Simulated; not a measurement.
# F on V(110): change of the work function, part 3 of 5

How does F on the longbridge site change the work function of V(110) as the layer fills?

Plane-wave DFT, r2SCAN, built-in PAW (the session's first sound run).

So far, work function, upper face (eV): step 2 (the clean slab) 4.79; step 3 (17 atoms, coverage 0.25 ML, cell 2x2) 4.55.

## Step 4: The covered slab, k-mesh 6×6×1, coverage 0.5 ML

System of this step: V8F (F/V(110)). The cell holds 18 atoms: 16 V and 2 F. Its edges and angles: a = 5.231 Å, b = 5.231 Å, c = 25.601 Å, α = 90.0°, β = 90.0°, γ = 70.5°. Vacuum lies along c.

Another coverage, to see how the dipoles act on each other as their distance changes.

File input.yaml:

```yaml
crystal:
  lattice:
    - [4.2709249584, -3.02, 0.0]
    - [4.2709249584, 3.02, 0.0]
    - [0.0, 0.0, 25.6008159162]
  atoms:
    - { symbol: V, position: [0.0, 0.0, 0.3515512955] }
    - { symbol: V, position: [0.25, 0.25, 0.43496514] }
    - { symbol: V, position: [0.0, 0.0, 0.5156990336] }
    - { symbol: V, position: [0.25, 0.25, 0.5914420179] }
    - { symbol: V, position: [0.0, 0.5, 0.3515512955] }
    - { symbol: V, position: [0.25, 0.75, 0.43496514] }
    - { symbol: V, position: [0.0, 0.5, 0.5156990336] }
    - { symbol: V, position: [0.25, 0.75, 0.5914420179] }
    - { symbol: V, position: [0.5, 0.0, 0.3515512955] }
    - { symbol: V, position: [0.75, 0.25, 0.43496514] }
    - { symbol: V, position: [0.5, 0.0, 0.5156990336] }
    - { symbol: V, position: [0.75, 0.25, 0.5914420179] }
    - { symbol: V, position: [0.5, 0.5, 0.3515512955] }
    - { symbol: V, position: [0.75, 0.75, 0.43496514] }
    - { symbol: V, position: [0.5, 0.5, 0.5156990336] }
    - { symbol: V, position: [0.75, 0.75, 0.5914420179] }
    - { symbol: F, position: [0.0, 0.0, 0.6484487045] }
    - { symbol: F, position: [0.5, 0.5, 0.6484487045] }
kpoints:
  mp_grid: { grid: [6, 6, 1] }
hamiltonian:
  xc: r2scan
scf:
  occupations: { method: fermi_dirac, width: 0.1 }
  convergence: { dr2_threshold: 1.0e-08 }
efield:
  axis: 3
  dipole_correction: true
  ramp_position: 0.97
  ramp_width: 0.06
relax:
  f_tol: 0.02
  max_steps: 60
  constraints: [{ sites: [0, 1, 4, 5, 8, 9, 12, 13] }]
output:
  bader: true
  dos: { projected: true, e_range: [-8, 4] }
  write_potential: true
  write_density: true
  volumetric_format: npy
```

Run with:

```sh
dft run input.yaml --threads 4 --pin off --max-ram 12288MiB --backend cpu --events-out ev --progress --plain --runs-dir out
```

Numbers of over 12 decimals in the logs are rounded to 6 here.

Log:

```text
[...]
Crystal: 18 atoms, lattice volume = 660.409 Å³
Basis set: ecut = 500 eV, 16733 PW (Γ), exchange–correlation on 160×160×768 points (64 copies of the dense FFT grid, shifted against one another)
Bands: 134, of which v1, the nominal top of the filled ones, is band 111 counted from 1 (110 counted from 0)
Symmetry: 8 space group operations
[...]
k-points: 13 of 36
[...]
SCF iter   1: F=—  HF=-48287.789675 eV  |F-HF|=—  |Δ(HF+E_count)|=         —  Δρ=1.38e-2  dr2=7.22e0  dr2_τ=4.26e-1  ethr=1.77e-3  p=0.014 e·Å  D=3.74e-3 V/Å  ΔV_dip=-0.10 eV  dr2_dipole=2.06e0  V_vac-E_F(+/−)=4.72/4.82 eV  ⟨swp⟩=8.8  Hψ=8090  notcnv=0  defer=2
[...]
SCF iter  11: F=-48288.147826 eV  HF=-48288.147826 eV  |F-HF|=8.90e-9  |Δ(HF+E_count)|=   2.80e-8  Δρ=1.04e-6  dr2=7.45e-9  dr2_τ=3.27e-10  ethr=4.50e-12  p=0.016 e·Å  D=4.29e-3 V/Å  ΔV_dip=-0.11 eV  dr2_dipole=2.99e-11  V_vac-E_F(+/−)=4.80/4.91 eV  ⟨swp⟩=9.2  Hψ=12201  notcnv=0
SCF 1 converged in 11 iterations: F = -48288.147826 eV  dr2 = 7.45e-9
[...]
relax step   1: F+E_penalty+E_count = -48288.14782589 eV  Δ(F+E_penalty+E_count) = +0.000e0 eV  max|allowed force component| = 1.489e0 eV/Å  Δτ_max = 0.0000 Å  (11 SCF iters, accepted)
[...]
SCF iter  10: F=-48288.308755 eV  HF=-48288.308755 eV  |F-HF|=1.56e-9  |Δ(HF+E_count)|=   2.59e-8  Δρ=8.77e-7  dr2=6.57e-9  dr2_τ=2.40e-10  ethr=4.50e-12  p=0.054 e·Å  D=1.49e-2 V/Å  ΔV_dip=-0.38 eV  dr2_dipole=1.65e-11  V_vac-E_F(+/−)=4.53/4.91 eV  ⟨swp⟩=10.3  Hψ=11549  notcnv=0
SCF 2 converged in 10 iterations: F = -48288.308755 eV  dr2 = 6.57e-9
relax step   2: F+E_penalty+E_count = -48288.30875507 eV  Δ(F+E_penalty+E_count) = -1.609e-1 eV  max|allowed force component| = 7.492e-1 eV/Å  Δτ_max = 0.0390 Å  (10 SCF iters, accepted)
SCF iter   1: F=—  HF=-48288.127841 eV  |F-HF|=—  |Δ(HF+E_count)|=         —  Δρ=5.13e-3  dr2=8.30e-1  dr2_τ=4.60e-1  ethr=3.03e-3  p=0.054 e·Å  D=1.49e-2 V/Å  ΔV_dip=-0.38 eV  dr2_dipole=1.66e-1  V_vac-E_F(+/−)=4.51/4.89 eV  ⟨swp⟩=3.0  Hψ=3088  notcnv=0
[...]
SCF iter  10: F=-48288.352817 eV  HF=-48288.352817 eV  |F-HF|=3.15e-9  |Δ(HF+E_count)|=   1.03e-8  Δρ=3.93e-7  dr2=1.08e-9  dr2_τ=7.15e-11  ethr=4.50e-12  p=0.079 e·Å  D=2.18e-2 V/Å  ΔV_dip=-0.56 eV  dr2_dipole=1.76e-11  V_vac-E_F(+/−)=4.35/4.90 eV  ⟨swp⟩=10.3  Hψ=10791  notcnv=0
SCF 3 converged in 10 iterations: F = -48288.352817 eV  dr2 = 1.08e-9
relax step   3: F+E_penalty+E_count = -48288.35281736 eV  Δ(F+E_penalty+E_count) = -4.406e-2 eV  max|allowed force component| = 3.755e-2 eV/Å  Δτ_max = 0.0521 Å  (10 SCF iters, accepted)
SCF iter   1: F=—  HF=-48288.351740 eV  |F-HF|=—  |Δ(HF+E_count)|=         —  Δρ=3.15e-4  dr2=1.69e-3  dr2_τ=2.74e-3  ethr=2.53e-5  p=0.079 e·Å  D=2.18e-2 V/Å  ΔV_dip=-0.56 eV  dr2_dipole=8.54e-5  V_vac-E_F(+/−)=4.35/4.90 eV  ⟨swp⟩=1.2  Hψ=2121  notcnv=0
[...]
SCF iter   7: F=-48288.353052 eV  HF=-48288.353052 eV  |F-HF|=3.48e-9  |Δ(HF+E_count)|=   1.05e-8  Δρ=3.64e-7  dr2=5.14e-10  dr2_τ=6.18e-11  ethr=4.50e-12  p=0.077 e·Å  D=2.12e-2 V/Å  ΔV_dip=-0.54 eV  dr2_dipole=9.46e-12  V_vac-E_F(+/−)=4.36/4.90 eV  ⟨swp⟩=9.7  Hψ=10900  notcnv=0
SCF 4 converged in 7 iterations: F = -48288.353052 eV  dr2 = 5.14e-10
relax step   4: F+E_penalty+E_count = -48288.35305185 eV  Δ(F+E_penalty+E_count) = -2.345e-4 eV  max|allowed force component| = 1.130e-2 eV/Å  Δτ_max = 0.0039 Å  (7 SCF iters, accepted)
[...]
SCF iter   2: F=-48288.353052 eV  HF=-48288.353052 eV  |F-HF|=9.75e-10  |Δ(HF+E_count)|=   2.60e-9  Δρ=2.59e-7  dr2=4.23e-10  dr2_τ=2.13e-11  ethr=1.00e-12  p=0.077 e·Å  D=2.12e-2 V/Å  ΔV_dip=-0.54 eV  dr2_dipole=1.24e-12  V_vac-E_F(+/−)=4.36/4.90 eV  ⟨swp⟩=8.0  Hψ=9496  notcnv=0
SCF 5 converged in 2 iterations: F = -48288.353052 eV  dr2 = 4.23e-10
[...]
SCF converged after 2 iterations
Free energy (F): -48288.353052 eV
[...]
Internal energy: -48287.583989 eV  (E = F + TS)
E sigma→0 (E₀):  -48287.968521 eV
Entropy (-TS):   -0.769062 eV (-42.726 meV/atom)
Fermi energy:    2.723199 eV
Dipole field:    D = 0.021209 V/Å  (p = 0.077405 e·Å, saw-weighted, corrected)
Work function:   Φ+ = 4.3611 eV   Φ− = 4.9041 eV
[...]
--- Forces (eV/Å), atoms counted from 1 ---
  atom   1  V      0.00000000     0.00000000     0.69721289
  atom   2  V     -0.00000000     0.00000000    -0.50645459
  atom   3  V     -0.00000000     0.00000000     0.00349088
  atom   4  V      0.00000000     0.00000000     0.00681279
  atom   5  V      0.00000000     0.00000000     0.58690458
  atom   6  V     -0.00000000     0.00000000    -0.77401263
  atom   7  V      0.00000000     0.00000000    -0.01131363
  atom   8  V      0.00000000     0.00000000     0.00019497
  atom   9  V      0.00000000    -0.00000000     0.58690458
  atom  10  V      0.00000000     0.00000000    -0.77401263
  atom  11  V      0.00000000     0.00000000    -0.01131363
  atom  12  V      0.00000000     0.00000000     0.00019497
  atom  13  V      0.00000000     0.00000000     0.69721289
  atom  14  V     -0.00000000     0.00000000    -0.50645459
  atom  15  V      0.00000000     0.00000000     0.00349088
  atom  16  V      0.00000000     0.00000000     0.00681279
  atom  17  F      0.00000000     0.00000000    -0.00282534
  atom  18  F      0.00000000     0.00000000    -0.00282534
  max |Σ_I F_I| component: 1.99e-5 eV/Å
--- Band table (eV; the first three rows and the last of 13) ---
  k-point 0: bands = [... 107 lower, 2.7971, 2.7992, 2.8103, 3.0371, 3.1229, 3.2273, 3.3511, 3.7105, ... 19 higher]
  k-point 1: bands = [... 107 lower, 2.6018, 2.6068, 2.7269, 2.9851, 3.1186, 3.1716, 3.2346, 3.3613, ... 19 higher]
  k-point 2: bands = [... 107 lower, 2.4276, 2.4652, 2.5011, 2.5487, 2.6987, 2.7021, 2.7513, 2.7713, ... 19 higher]
  k-point 12: bands = [... 107 lower, 2.6708, 2.7759, 2.9028, 2.9469, 2.9934, 3.0025, 3.0321, 3.0756, ... 19 higher]
--- Relaxed structure (4 steps of the walk, 4 accepted, 0 SCFs on fresh bases) ---
  F+E_penalty+E_count = -48288.35305185 eV   max|allowed force component| = 1.130e-2 eV/Å
  atoms:
    - { symbol: V, position: [0.0, 0.0, 0.3515512955] }
    - { symbol: V, position: [0.25, 0.25, 0.43496514] }
    - { symbol: V, position: [0, 0, 0.514070] }
    - { symbol: V, position: [0.25, 0.25, 0.593173] }
    - { symbol: V, position: [0.0, 0.5, 0.3515512955] }
    - { symbol: V, position: [0.250000, 0.75, 0.43496514] }
    - { symbol: V, position: [0.0, 0.5, 0.516630] }
    - { symbol: V, position: [0.250000, 0.75, 0.595010] }
    - { symbol: V, position: [0.5, 0.0, 0.3515512955] }
    - { symbol: V, position: [0.75, 0.250000, 0.43496514] }
    - { symbol: V, position: [0.5, 0.0, 0.516630] }
    - { symbol: V, position: [0.75, 0.250000, 0.595010] }
    - { symbol: V, position: [0.5, 0.5, 0.3515512955] }
    - { symbol: V, position: [0.75, 0.75, 0.43496514] }
    - { symbol: V, position: [0.5, 0.5, 0.514070] }
    - { symbol: V, position: [0.75, 0.75, 0.593173] }
    - { symbol: F, position: [0, 0, 0.647752] }
    - { symbol: F, position: [0.5, 0.5, 0.647752] }
--- Bader charges: 18 sites ---
  site symbol  charge [e]  shift [e]
     0      V     -0.1074     0.0001
     1      V      0.1191     0.0005
     2      V      0.1245     0.0008
     3      V      0.0866     0.0011
     4      V     -0.1275     0.0001
     5      V      0.0824     0.0002
     6      V      0.2217     0.0004
     7      V      0.3741     0.0000
     8      V     -0.1275     0.0001
     9      V      0.0823     0.0002
    10      V      0.2217     0.0004
    11      V      0.3741     0.0000
    12      V     -0.1074     0.0001
    13      V      0.1191     0.0005
    14      V      0.1245     0.0008
    15      V      0.0866     0.0011
    16      F     -0.7735     0.0001
    17      F     -0.7735     0.0001
  estimated error of the sums over rays = 8.0e-4 e
```

It took 6.2 min on 4 threads of Arm Neoverse V1, shared host; peak memory 4.3 GiB.

The steps of the relaxation:

```csv
step,energy less that of the first step (eV),largest force component (eV/Å)
1,0.0000,1.4890
2,-0.1609,0.7492
3,-0.2050,0.0376
4,-0.2052,0.0113
```

The run keeps the 8 symmetry operations that it works with, so distortions that break them were not tested.

The atoms that moved most (Å):

```csv
atom,dx,dy,dz,length
V8,0.000,0.000,0.091,0.091
V12,0.000,0.000,0.091,0.091
V16,0.000,0.000,0.044,0.044
V4,0.000,0.000,0.044,0.044
V3,0.000,0.000,-0.042,0.042
V15,0.000,0.000,-0.042,0.042
V11,0.000,0.000,0.024,0.024
V7,0.000,0.000,0.024,0.024
```

Final coordinates:

```xyz
18
Lattice="4.2709 -3.0200 0.0000 4.2709 3.0200 0.0000 0.0000 0.0000 25.6008" Properties=species:S:1:pos:R:3
V     0.0000    0.0000    9.0000
V     2.1355    0.0000   11.1355
V     0.0000    0.0000   13.1606
V     2.1355    0.0000   15.1857
V     2.1355    1.5100    9.0000
V     4.2709    1.5100   11.1355
V     2.1355    1.5100   13.2262
V     4.2709    1.5100   15.2327
V     2.1355   -1.5100    9.0000
V     4.2709   -1.5100   11.1355
V     2.1355   -1.5100   13.2262
V     4.2709   -1.5100   15.2327
V     4.2709    0.0000    9.0000
V     6.4064    0.0000   11.1355
V     4.2709    0.0000   13.1606
V     6.4064    0.0000   15.1857
F     0.0000    0.0000   16.5830
F     4.2709    0.0000   16.5830
```

This step gave:

* energy at zero smearing: -48287.9685 eV
* work function, upper face: 4.361 eV
* work function, lower face: 4.904 eV
* dipole along the normal: 0.07740 e·Å
* step between the vacuum levels: -0.5430 eV

The density of states has structure finer than the step of the table below, so its rows give means over 0.25 eV, whole bins alone (the curve runs from -8 to 1.5 eV). Peaks (eV: height): -7.490: 39.4, -7.430: 43.8, -1.290: 36.6, -1.200: 46.4, -0.900: 42.0, -0.780: 35.7, -0.270: 36.5.

The density of states by energy, zero at the Fermi level; means over each step:

energy (eV), density of states (states/eV a cell) and a bar:
```
    -7.75       10.3 #########
    -7.50       26.6 ########################
    -7.25        2.7 ##
    -7.00        0.0 
    -6.75        0.0 
    -6.50        0.2 
    -6.25        0.9 #
    -6.00        0.9 #
    -5.75        1.0 #
    -5.50        1.0 #
    -5.25        1.3 #
    -5.00        2.5 ##
    -4.75        2.4 ##
    -4.50        2.4 ##
    -4.25        1.8 ##
    -4.00        3.7 ###
    -3.75        4.6 ####
    -3.50        4.9 ####
    -3.25        7.7 #######
    -3.00       14.0 ############
    -2.75       13.1 ############
    -2.50       20.3 ##################
    -2.25       19.6 #################
    -2.00       16.6 ###############
    -1.75       11.9 ###########
    -1.50       13.8 ############
    -1.25       31.7 ############################
    -1.00       33.8 ##############################
    -0.75       30.5 ###########################
    -0.50       27.8 #########################
    -0.25       31.5 ############################
     0.00       22.0 ####################
     0.25       18.9 #################
     0.50       11.4 ##########
     0.75       13.4 ############
     1.00       12.7 ###########
     1.25       18.4 ################
```

Projected DOS per atom over height of the atomic layer and energy from the Fermi level. Layers: V4 V4 V4 V4 F2 from below.

Ten even steps from '_' (0.0 states/eV) to '@' (6.2 states/eV), each cell a mean:
```
::....::__
..____..__
........__
--......__
==::::::__
----::::__
..::::::__
........__
........__
..::::..__
__....____
__________
__________
__________
__________
__________
__________
__________
__________
__________
________@@
________%%
```
Columns: height of the atomic layer (Å) from 9 to 16.6 (not evenly spaced); rows upwards: energy from the Fermi level (eV) from -7.96 to 1.45.

The relaxation took 4 steps and lowered the energy by 0.21 eV; the largest force on the free atoms ends at 0.011 eV/Å.

The covered face has 4.36 eV, -0.42 eV against the clean one; the bare back face has moved by -0.02 eV, a measure of how thin the slab is.

## Step 5: Adsorbate added, k-mesh 12×12×1, coverage 1 ML

System of this step: V4F (F/V(110)). The cell holds 5 atoms: 4 V and 1 F. Its edges and angles: a = 2.615 Å, b = 2.615 Å, c = 25.601 Å, α = 90.0°, β = 90.0°, γ = 70.5°. Vacuum lies along c.

Another coverage, to see how the dipoles act on each other as their distance changes.

input.yaml, the sections that differ from step 4:

```yaml
crystal:
  lattice:
    - [2.1354624792, -1.51, 0.0]
    - [2.1354624792, 1.51, 0.0]
    - [0.0, 0.0, 25.6008159162]
  atoms:
    - { symbol: V, position: [0.0, 0.0, 0.3515512955] }
    - { symbol: V, position: [0.5, 0.5, 0.43496514] }
    - { symbol: V, position: [0.0, 0.0, 0.5156990336] }
    - { symbol: V, position: [0.5, 0.5, 0.5914420179] }
    - { symbol: F, position: [0.0, 0.0, 0.6484487045] }
kpoints:
  mp_grid: { grid: [12, 12, 1] }
relax:
  f_tol: 0.02
  max_steps: 60
  constraints: [{ sites: [0, 1] }]
output:
  bader: true
  write_potential: true
  write_density: true
  volumetric_format: npy
# hamiltonian, scf, efield: as in step 4
```

Log:

```text
[...]
Crystal: 5 atoms, lattice volume = 165.102 Å³
Basis set: ecut = 500 eV, 4211 PW (Γ), exchange–correlation on 80×80×768 points (64 copies of the dense FFT grid, shifted against one another)
Bands: 36, of which v1, the nominal top of the filled ones, is band 30 counted from 1 (29 counted from 0)
Symmetry: 4 space group operations
[...]
- { symbol: V, position: [0.0, 0.0, 0.514462] }
    - { symbol: V, position: [0.5, 0.5, 0.596972] }
    - { symbol: F, position: [0.0, 0.0, 0.648722] }
--- Bader charges: 5 sites ---
  site symbol  charge [e]  shift [e]
     0      V     -0.1190     0.0001
     1      V      0.0994     0.0001
     2      V      0.1782     0.0008
     3      V      0.5723     0.0008
     4      F     -0.7308     0.0000
  estimated error of the sums over rays = 6.1e-4 e
[key lines of the parts left out:]
SCF converged after 2 iterations
Free energy (F): -12477.786431 eV
Fermi energy:    2.466893 eV
Dipole field:    D = -0.035318 V/Å  (p = -0.032225 e·Å, saw-weighted, corrected)
Work function:   Φ+ = 5.8122 eV   Φ− = 4.9080 eV
```

Run time: 80 s. Hardware: 4 threads; peak memory 0.92 GiB.

Relaxation path:

```csv
step,energy less that of the first step (eV),largest force component (eV/Å)
1,0.0000,2.5207
2,-0.1660,0.8384
3,-0.1917,0.1174
4,-0.1928,0.0248
5,-0.1928,0.0003
```

Forces are held to the 4 operations that the run works with; a distortion that breaks them can't arise in this run.

The atoms that moved most (Å):

```csv
atom,dx,dy,dz,length
V4,0.000,0.000,0.142,0.142
V3,0.000,0.000,-0.032,0.032
F5,0.000,0.000,0.007,0.007
```

The relaxed structure:

```xyz
5
Lattice="2.1355 -1.5100 0.0000 2.1355 1.5100 0.0000 0.0000 0.0000 25.6008" Properties=species:S:1:pos:R:3
V     0.0000    0.0000    9.0000
V     2.1355    0.0000   11.1355
V     0.0000    0.0000   13.1706
V     2.1355    0.0000   15.2830
F     0.0000    0.0000   16.6078
```

Running mean over 2.135 Å of the planar mean; the ramp of the sawtooth is left out. Electron's electrostatic potential energy less the Fermi level against z:

z (Å), electron's electrostatic potential energy less the Fermi level (eV) and a bar from the least value:
```
      3.5        4.9 ############################
      4.0        4.9 ############################
      4.5        4.9 ############################
      5.0        4.9 ############################
      5.5        4.9 ############################
      6.0        4.8 ############################
      6.5        4.5 ###########################
      7.0        3.6 ##########################
      7.5        1.0 #####################
      8.0       -3.0 #############
      8.5       -6.5 #######
      9.0       -7.8 ####
      9.5       -7.8 ####
     10.0       -7.7 ####
     10.5       -7.7 ####
     11.0       -7.7 ####
     11.5       -8.0 ####
     12.0       -8.3 ###
     12.5       -8.2 ###
     13.0       -7.8 ####
     13.5       -7.7 ####
     14.0       -7.9 ####
     14.5       -8.1 ###
     15.0       -8.6 ###
     15.5       -9.9 
     16.0       -9.2 #
     16.5       -5.3 #########
     17.0       -1.1 #################
     17.5        2.0 #######################
     18.0        4.8 ############################
     18.5        5.7 ##############################
     19.0        5.8 ##############################
     19.5        5.8 ##############################
     20.0        5.8 ##############################
     20.5        5.8 ##############################
     21.0        5.8 ##############################
     21.5        5.8 ##############################
     22.0        5.8 ##############################
     22.5        5.8 ##############################
```

The relaxation took 5 steps and lowered the energy by 0.19 eV; the largest force on the free atoms ends at 3.4e-4 eV/Å.

The covered face has 5.81 eV, +1.03 eV against the clean one; the bare back face has moved by -0.02 eV, a measure of how thin the slab is.

## Step 6: Work function against coverage

This step: plane-wave DFT, r2SCAN, built-in PAW; work function against coverage.

The runs are now put side by side.

Numbers from this step:

| Quantity | Value |
| --- | --- |
| work function of the clean face | 4.785 eV |
| largest change of the work function | 1.027 eV |

Table of work function of the covered face by coverage:

```csv
coverage (adsorbates/nm²),work function of the covered face (eV)
0.00,4.79
3.88,4.55
7.75,4.36
15.51,5.81
```

The dipole per adsorbate comes from the change of the cell's dipole. Coverage, by row:

```csv
coverage (1/nm²),coverage (ML),work function (eV),change (eV),"dipole per adsorbate, positive end outwards (debye)",mean height of the added atoms over the highest substrate atom (Å)
3.877,0.25,4.548,-0.2376,0.154,1.256
7.753,0.5,4.361,-0.424,0.137,1.35
15.51,1,5.812,1.027,-0.179,1.325
```

(Continued in part 4 of 5.)

[Logs are printed without paths, hosts, clocks, repeated set-up lines and the standing remarks that a program may print on its own settings, such as how far it seeks lower states.]

[Hosts, paths, dates, database ids (printed as entryN), source tags and the programs' standing remarks are cut or masked in the printed files.]

[Maps of the electrostatic potential energy from the program leave out the sawtooth potential of an applied field or a dipole correction, so their vacuum need not be flat; planar profiles and work functions include it.]

[The density of states shown here was stored with 400 of the rows of the run's finer table, so its peaks can read low, often by over a quarter, or be missed, and its means over a window can be off by a tenth or more.]
